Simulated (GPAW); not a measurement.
# Calculated records

```xyz
3
Lattice="3.666 0.000 0.000 -1.833 3.175 0.000 0.000 0.000 16.754" Properties=species:S:1:pos:R:3 subject="1T-MgCl2 monolayer: work function by functional and basis" method="GPAW, PAW setups; slab in vacuum (and 2 further levels or steps)" program="GPAW 26.7.0" settings_of_one_run="mode pw, cutoff 400 eV, PBE, k mesh (9, 9), fermi-dirac smearing, smearing width 0.05 eV, nbands 200, dipole on, probe 4.8 Å, vac 7 Å" cost="10 runs, 10 min in all on 1 thread of Arm Neoverse V1, shared host (the runs of this entry)" notes="Work functions of a gapped slab move with the place of the Fermi level in the gap; over the runs without a planted fault the highest filled level on the mesh lies 8.21 (revPBE) to 8.67 eV (vdW-DF2) under the upper vacuum level. The layer’s cell and atoms come from the relaxation; spin-orbit coupling and temperature are left out." work_function_upper_and_lower_face_fermi_level_placed_in_the_gap_by_the_smearing="5.354 and 5.361 eV" ionisation_energy_from_the_upper_face_highest_filled_level_on_the_mesh="8.28 eV" electron_affinity_from_the_upper_face_lowest_empty_kohn_sham_level_on_the_mesh="2.29 eV" dipole_along_the_normal="4.5e-4 e Å"
Cl    1.833    1.058    7.000
Mg    0.000    0.000    8.377
Cl    0.000    2.116    9.754
```

[Logs are printed without paths, hosts, clocks, repeated set-up lines and the standing remarks that a program may print on its own settings, such as how far it seeks lower states.]

[Hosts, paths, dates, database ids (printed as entryN), source tags and the programs' standing remarks are cut or masked in the printed files.]
